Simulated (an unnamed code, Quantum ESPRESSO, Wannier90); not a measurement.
# zigzag Mo chain, bond 2.25 Å, width 1.6 Å: Wannier functions and conductance, part 3 of 5

How many channels does the wire offer, and does a small Wannier basis get them right? The wire: zigzag Mo chain, bond 2.25 Å, width 1.6 Å.

Quantum ESPRESSO 7.5 and Wannier90 3.1.0; plane-wave DFT, PBE, GBRV ultrasoft pseudopotentials; cross-check by the unnamed code with PAW datasets.

So far. Step 2 (SCF with pw.x): The run needed 12 iterations to bring the estimated error under 1e-07 Ry; the largest force on any atom, held or free, is 0.85 eV/Å.

**6. Wannier functions and transport**

Level of this step: maximally localised Wannier functions and ballistic conductance; plane-wave DFT, PBE, GBRV ultrasoft pseudopotentials (Wannier90).

After disentangling and localising, transport_mode = bulk builds principal layers from hoppings within dist_cutoff and counts open channels.

wan.win reads:

```
num_wann = 18
num_bands = 38
num_iter = 200
num_print_cycles = 20
conv_tol = 1e-8
conv_window = 5
guiding_centres = true
dis_num_iter = 1500
dis_conv_tol = 1e-8
dis_win_min = -10.8438
dis_win_max = 9.1562
dis_froz_max = 1.6562
search_shells = 120
fermi_energy = 0.1562

transport = true
transport_mode = bulk
one_dim_axis = z
dist_cutoff = 18.88
dist_cutoff_mode = one_dim
tran_win_min = -4.0
tran_win_max = 2.0
tran_energy_step = 0.02

bands_plot = true
bands_num_points = 96
begin kpoint_path
G 0.0 0.0 0.0 Z 0.0 0.0 0.5
end kpoint_path

begin projections
Mo:s;p;d
end projections

begin unit_cell_cart
ang
  9.0000000000 0.0000000000 0.0000000000
  0.0000000000 8.0000000000 0.0000000000
  0.0000000000 0.0000000000 3.1638584039
end unit_cell_cart

begin atoms_frac
  Mo -0.0888888889 0.0000000000 0.0000000000
  Mo 0.0888888889 0.0000000000 0.5000000000
end atoms_frac

mp_grid = 1 1 12
begin kpoints
  0.0 0.0 0.0000000000
  0.0 0.0 0.0833333333
  0.0 0.0 0.1666666667
  0.0 0.0 0.2500000000
  0.0 0.0 0.3333333333
  0.0 0.0 0.4166666667
  0.0 0.0 0.5000000000
  0.0 0.0 0.5833333333
  0.0 0.0 0.6666666667
  0.0 0.0 0.7500000000
  0.0 0.0 0.8333333333
  0.0 0.0 0.9166666667
end kpoints
```

The run is started by

```sh
$ OMP_NUM_THREADS=1 wannier90.x wan > wan.run.log
```

The program printed:

```text
[banner, memory and clock lines left out]
+---------------------------------------------------+
             |                                                   |
             |                   WANNIER90                       |
             |                                                   |
             +---------------------------------------------------+
             |                                                   |
             |        Welcome to the Maximally-Localized         |
             |        Generalized Wannier Functions code         |
             |                             |
             |                                                   |
             |                                                   |
             |  Wannier90 Developer Group:                       |
             |    Giovanni Pizzi    (EPFL)                       |
             |    Valerio Vitale    (Cambridge)                  |
             |    David Vanderbilt  (Rutgers University)         |
             |    Nicola Marzari    (EPFL)                       |
             |    Ivo Souza         (Universidad del Pais Vasco) |
             |    Arash A. Mostofi  (Imperial College London)    |
             |    Jonathan R. Yates (University of Oxford)       |
             |                                                   |
             |  For the full list of Wannier90 3.x authors,      |
             |  please check the code documentation and the      |
             |  README on the GitHub page of the code            |
             |                                                   |
             |                                                   |
             |                                                   |
             |  [ref] "Wannier90 as a community code:            |
             |        new features and applications",            |
             |        165902 (2020).                             |
             |            |
             |                                                   |
             |  in any publications arising from the use of      |
             |                                                   |
             |  [ref] "Maximally Localized Generalised Wannier   |
             |         Functions for Composite Energy Bands"     |
             |         N. Marzari and D. Vanderbilt              |
             |         Phys. Rev. B 56 12847 (1997)              |
             |                                                   |
             |  [ref] "Maximally Localized Wannier Functions     |
             |         for Entangled Energy Bands"               |
             |         I. Souza, N. Marzari and D. Vanderbilt    |
             |         Phys. Rev. B 65 035109 (2001)             |
             |                                                   |
             |                                                   |
             | Copyright (c) 1996-2020                           |
             |        The Wannier90 Developer Group and          |
             |        individual contributors                    |
             |                                                   |
             |      Release: 3.1.0        5th March    2020      |
             |                                                   |
             | This program is free software; you can            |
             | redistribute it and/or modify it under the terms  |
             | of the GNU General Public License as published by |
             | the Free Software Foundation; either version 2 of |
             | the License, or (at your option) any later version|
             |                                                   |
             | This program is distributed in the hope that it   |
             | will be useful, but WITHOUT ANY WARRANTY; without |
             | even the implied warranty of MERCHANTABILITY or   |
             | FITNESS FOR A PARTICULAR PURPOSE. See the GNU     |
             | General Public License for more details.          |
             |                                                   |
             | You should have received a copy of the GNU General|
             | Public License along with this program; if not,   |
             | write to the Free Software Foundation, Inc.,      |
             | 675 Mass Ave, Cambridge, MA 02139, USA.           |
             |                                                   |
             +---------------------------------------------------+
[date or host left out]
             +---------------------------------------------------+

 ******************************************************************************
 * -> Using CODATA 2006 constant values                                       *
 *    (                      *
 * -> Using Bohr value from CODATA                                            *
 ******************************************************************************

 Running in serial (with parallel executable)

                                    ------
                                    SYSTEM
                                    ------

                              Lattice Vectors (Ang)
                    a_1     9.000000   0.000000   0.000000
                    a_2     0.000000   8.000000   0.000000
                    a_3     0.000000   0.000000   3.163858

                   Unit Cell Volume:     227.79781  (Ang^3)

                        Reciprocal-Space Vectors (Ang^-1)
                    b_1     0.698132   0.000000   0.000000
                    b_2     0.000000   0.785398   0.000000
                    b_3     0.000000   0.000000   1.985925

 *----------------------------------------------------------------------------*
 |   Site       Fractional Coordinate          Cartesian Coordinate (Ang)     |
 +----------------------------------------------------------------------------+
 | Mo   1  -0.08889   0.00000   0.00000   |   -0.80000   0.00000   0.00000    |
 | Mo   2   0.08889   0.00000   0.50000   |    0.80000   0.00000   1.58193    |
 *----------------------------------------------------------------------------*
                                ------------
                                K-POINT GRID
                                ------------

             Grid size =  1 x  1 x 12      Total points =   12

 *---------------------------------- MAIN ------------------------------------*
 |  Number of Wannier Functions               :                18             |
 |  Number of Objective Wannier Functions     :                18             |
 |  Number of input Bloch states              :                38             |
[...]
Cycle:     60
[...]
Sum of centres and spreads (  3.214759,  4.334709, 17.401157 )    40.99923675

     60    -0.407E-01     0.6556598340       40.9992368264       2.67  <-- CONV
        O_D=      0.2323589 O_OD=      8.3773766 O_TOT=     40.9992368 <-- SPRD
 Delta: O_D=  0.8469167E-02 O_OD= -0.4920861E-01 O_TOT= -0.4073944E-01 <-- DLTA
 Cycle:     80
[...]
Sum of centres and spreads (  3.204373,  4.661657, 17.401166 )    40.78615529

     80    -0.512E-02     0.2502663243       40.7861553650       2.72  <-- CONV
        O_D=      0.2227470 O_OD=      8.1739070 O_TOT=     40.7861554 <-- SPRD
 Delta: O_D= -0.1536697E-02 O_OD= -0.3587586E-02 O_TOT= -0.5124283E-02 <-- DLTA
 Cycle:    100
[...]
Sum of centres and spreads (  3.248448,  5.015833, 17.401199 )    40.64816462

    100    -0.288E-02     0.2040242688       40.6481646963       2.77  <-- CONV
        O_D=      0.2195723 O_OD=      8.0390910 O_TOT=     40.6481647 <-- SPRD
 Delta: O_D=  0.3764355E-03 O_OD= -0.3261057E-02 O_TOT= -0.2884622E-02 <-- DLTA

 Writing checkpoint file wan.chk... done

 Cycle:    120
[...]
Sum of centres and spreads (  3.278807,  5.184565, 17.401205 )    40.61283949

    120    -0.126E-02     0.1322639212       40.6128395618       2.83  <-- CONV
        O_D=      0.2187981 O_OD=      8.0045401 O_TOT=     40.6128396 <-- SPRD
 Delta: O_D=  0.2784787E-03 O_OD= -0.1540368E-02 O_TOT= -0.1261890E-02 <-- DLTA
 Cycle:    140
[...]
Sum of centres and spreads (  3.286540,  5.233418, 17.401219 )    40.60533457

    140    -0.108E-03     0.0358063178       40.6053346474       2.88  <-- CONV
        O_D=      0.2195010 O_OD=      7.9963323 O_TOT=     40.6053346 <-- SPRD
 Delta: O_D= -0.1371440E-03 O_OD=  0.2948495E-04 O_TOT= -0.1076590E-03 <-- DLTA
 Cycle:    160
[...]
Sum of centres and spreads (  3.291295,  5.261642, 17.401224 )    40.60262928

    160    -0.776E-04     0.0329358723       40.6026293559       2.94  <-- CONV
        O_D=      0.2196529 O_OD=      7.9934751 O_TOT=     40.6026294 <-- SPRD
 Delta: O_D=  0.1134582E-03 O_OD= -0.1910186E-03 O_TOT= -0.7756035E-04 <-- DLTA
 Cycle:    180
[...]
Sum of centres and spreads (  3.293256,  5.270448, 17.401214 )    40.60048638

    180    -0.203E-03     0.0495507306       40.6004864584       2.99  <-- CONV
        O_D=      0.2192946 O_OD=      7.9916905 O_TOT=     40.6004865 <-- SPRD
 Delta: O_D=  0.1449561E-04 O_OD= -0.2172873E-03 O_TOT= -0.2027917E-03 <-- DLTA
 Cycle:    200
[...]
Sum of centres and spreads (  3.293732,  5.272436, 17.401219 )    40.59783664

    200    -0.893E-04     0.0328086355       40.5978367103       3.04  <-- CONV
        O_D=      0.2195837 O_OD=      7.9887516 O_TOT=     40.5978367 <-- SPRD
 Delta: O_D= -0.1213508E-03 O_OD=  0.3209018E-04 O_TOT= -0.8926057E-04 <-- DLTA

 Writing checkpoint file wan.chk... done

 Final State
[...]
WF centre and spread   11  (  4.053947,  1.284621,  6.327681 )     3.67117556
  WF centre and spread   12  (  1.399182,  1.894465,  1.581933 )     3.47288395
  WF centre and spread   13  (  1.869904, -1.721678,  1.581919 )     3.21104435
  WF centre and spread   14  (  0.855200,  0.010066,  1.582029 )     1.46835186
  WF centre and spread   15  (  0.778609, -0.006327,  1.583734 )     1.38981056
  WF centre and spread   16  (  0.820248, -0.004939,  1.581932 )     1.20586684
  WF centre and spread   17  (  0.982667, -0.052805,  1.580526 )     1.33015931
  WF centre and spread   18  (  0.753041,  0.079116,  1.581617 )     1.21401481
  Sum of centres and spreads (  3.293732,  5.272436, 17.401219 )    40.59783664

         Spreads (Ang^2)       Omega I      =    32.389501356
        ================       Omega D      =     0.219583724
                               Omega OD     =     7.988751631
    Final Spread (Ang^2)       Omega Total  =    40.597836710

 Writing checkpoint file wan.chk... done

 *---------------------------------------------------------------------------*
 |                               PLOTTING                                    |
 *---------------------------------------------------------------------------*

 Translated centres
    translation centre in fractional coordinate:  0.000000  0.000000  0.250000
  WF centre     1  ( -0.470204, -0.279336,  1.581763 )
  WF centre     2  ( -1.313529,  3.980973,  1.582023 )
  WF centre     3  ( -1.605871,  1.282418, -0.000091 )
  WF centre     4  ( -2.037552, -1.144688, -0.000135 )
  WF centre     5  ( -0.720746, -0.024614, -0.000725 )
  WF centre     6  ( -0.898919, -0.002090,  0.001310 )
  WF centre     7  ( -0.821500,  0.019135, -0.000215 )
  WF centre     8  ( -0.873944, -0.062587, -0.000168 )
  WF centre     9  ( -0.715323,  0.017384,  0.000045 )
  WF centre    10  (  1.238520,  0.003322, -0.000103 )
  WF centre    11  (  4.053947,  1.284621, -0.000036 )
  WF centre    12  (  1.399182,  1.894465,  1.581933 )
  WF centre    13  (  1.869904, -1.721678,  1.581919 )
  WF centre    14  (  0.855200,  0.010066,  1.582029 )
  WF centre    15  (  0.778609, -0.006327,  1.583734 )
  WF centre    16  (  0.820248, -0.004939,  1.581932 )
  WF centre    17  (  0.982667, -0.052805,  1.580526 )
  WF centre    18  (  0.753041,  0.079116,  1.581617 )

 Calculating interpolated band-structure

 *---------------------------------------------------------------------------*
 |                              TRANSPORT                                    |
 *---------------------------------------------------------------------------*

 Calculation of Quantum Conductance and DoS: bulk mode

 Maximum imaginary part of the real-space Hamiltonian:     0.124846

     Maximum real part of the real-space Hamiltonian at each lattice point
            Lattice point R           Max |H_ij(R)|
                  -7                     0.000000
                  -6                     0.001829
                  -5                     0.008380
                  -4                     0.032339
                  -3                     0.078589
                  -2                     0.250410
                  -1                     1.648885
                   0                     5.038595
                   1                     1.648885
                   2                     0.250410
                   3                     0.078589
                   4                     0.032339
                   5                     0.008380
                   6                     0.001829
                   7                     0.000000

 Number of unit cells inside the principal layer:     6
 Number of Wannier Functions inside the principal layer:   108

 Calculating quantum conductance and density of states... done

 All done: wannier90 exiting
[key lines of the parts left out:]
|  Fermi energy (eV)                         :             0.156             |
```

Numbers from this step:

- lead channels at the Fermi level, one spin: 5.44e-7
- total spread: 40.60 Å²
- gauge-invariant spread: 32.39 Å²
- largest misfit to plane-wave levels between mesh points, inside the frozen window: 0.004167 eV

Per spin. Quantum conductance of the perfect wire, open channels against energy, zero at the Fermi level:

energy (eV), quantum conductance of the perfect wire, open channels and a bar:
```
  -4.0000       1.00 ######
  -3.7600       1.00 ######
  -3.5000       1.00 ######
  -3.2600       1.00 ######
  -3.0000       2.00 ############
  -2.7600       4.00 ########################
  -2.5000       5.00 ##############################
  -2.2600       5.00 ##############################
  -2.0000       5.00 ##############################
  -1.7600       4.95 ##############################
  -1.5000       5.00 ##############################
  -1.2600       5.00 ##############################
  -1.0200       3.00 ##################
  -0.7600       2.00 ############
  -0.5000       2.00 ############
  -0.2600       2.00 ############
   0.0000       0.00 
   0.2400       2.00 ############
   0.5000       4.00 ########################
   0.7400       4.00 ########################
   1.0000       4.00 ########################
   1.2400       5.00 ##############################
   1.5000       5.00 ##############################
   1.7400       3.00 ##################
   2.0000       1.00 ######
```

Wannier functions:

| no. | x (Å) | y (Å) | z (Å) | spread (Å²) |
| --- | --- | --- | --- | --- |
| 1 | -0.4702 | -0.2793 | 1.582 | 3.142 |
| 2 | -1.314 | 3.981 | -4.746 | 4.234 |
| 3 | -1.606 | 1.282 | -9.10e-5 | 3.142 |
| 4 | -2.038 | -1.145 | -1.35e-4 | 3.025 |
| 5 | -0.7207 | -0.02461 | -7.25e-4 | 1.539 |
| 6 | -0.8989 | -0.00209 | 0.00131 | 1.393 |
| 7 | -0.8215 | 0.01913 | -2.15e-4 | 1.219 |
| 8 | -0.8739 | -0.06259 | -1.68e-4 | 1.224 |
| 9 | -0.7153 | 0.01738 | 4.50e-5 | 1.319 |
| 10 | 1.239 | 0.003322 | 3.164 | 3.398 |
| 11 | 4.054 | 1.285 | 6.328 | 3.671 |
| 12 | 1.399 | 1.894 | 1.582 | 3.473 |
| 13 | 1.87 | -1.722 | 1.582 | 3.211 |
| 14 | 0.8552 | 0.01007 | 1.582 | 1.468 |
| 15 | 0.7786 | -0.006327 | 1.584 | 1.39 |
| 16 | 0.8202 | -0.004939 | 1.582 | 1.206 |
| 17 | 0.9827 | -0.0528 | 1.581 | 1.33 |
| 18 | 0.753 | 0.07912 | 1.582 | 1.214 |

Electronic bands along the path, in eV, zero at the Fermi level; v1 is the highest filled band, c1 the lowest empty one:

| point | v4 | v3 | v2 | v1 | c1 | c2 | c3 | c4 |
| --- | --- | --- | --- | --- | --- | --- | --- | --- |
| Γ | -2.54 | -1.93 | -1.91 | -0.80 | 0.08 | 0.21 | 1.08 | 1.18 |
| halfway | -2.29 | -2.19 | -1.85 | -1.42 | 0.88 | 0.95 | 1.56 | 1.62 |
| Z | -1.76 | -1.76 | -0.33 | -0.33 | 0.41 | 0.41 | 1.69 | 1.69 |

Bands and channels are those of the Wannier model: bands that were not projected, and all outside the frozen window, are missing or only approximate.

Disentanglement stopped at its cap on iterations, so these spreads are not final.

At least 4 of the functions sit far from every atom, off the bonds: the outer window has let in states of the vacuum, so the basis is not the atomic one that was projected.

**7. Neighbour list from wannier90 -pp, with num_iter = 0**

A sensitivity test on the input.

wan_w.win is the input of step 6 with these lines changed:

```diff
@@ -2,3 +2,3 @@
 num_bands = 38
-num_iter = 200
+num_iter = 0
 num_print_cycles = 20
```

The run is started by

```sh
$ OMP_NUM_THREADS=1 wannier90.x -pp wan_w > wan_w.pp.log
```

**8. Overlaps and projections**

The same post-processing, on the changed run.

wan_w.p2w.in reads:

```
&inputpp
  prefix = 'nscf'
  outdir = './out'
  seedname = 'wan_w'
  write_mmn = .true.
  write_amn = .true.
  write_unk = .false.
/
```

The run is started by

```sh
$ OMP_NUM_THREADS=1 mpirun -n 2 pw2wannier90.x -in wan_w.p2w.in > wan_w.p2w.out
```

(Continued in part 4 of 5.)

[Logs are printed without paths, hosts, clocks, repeated set-up lines and the standing remarks that a program may print on its own settings, such as how far it seeks lower states.]

[Hosts, paths, dates, database ids (printed as entryN), source tags and the programs' standing remarks are cut or masked in the printed files.]

[Maps of the electrostatic potential energy from the unnamed code leave out the sawtooth potential of an applied field or a dipole correction, so their vacuum need not be flat; planar profiles and work functions include it.]
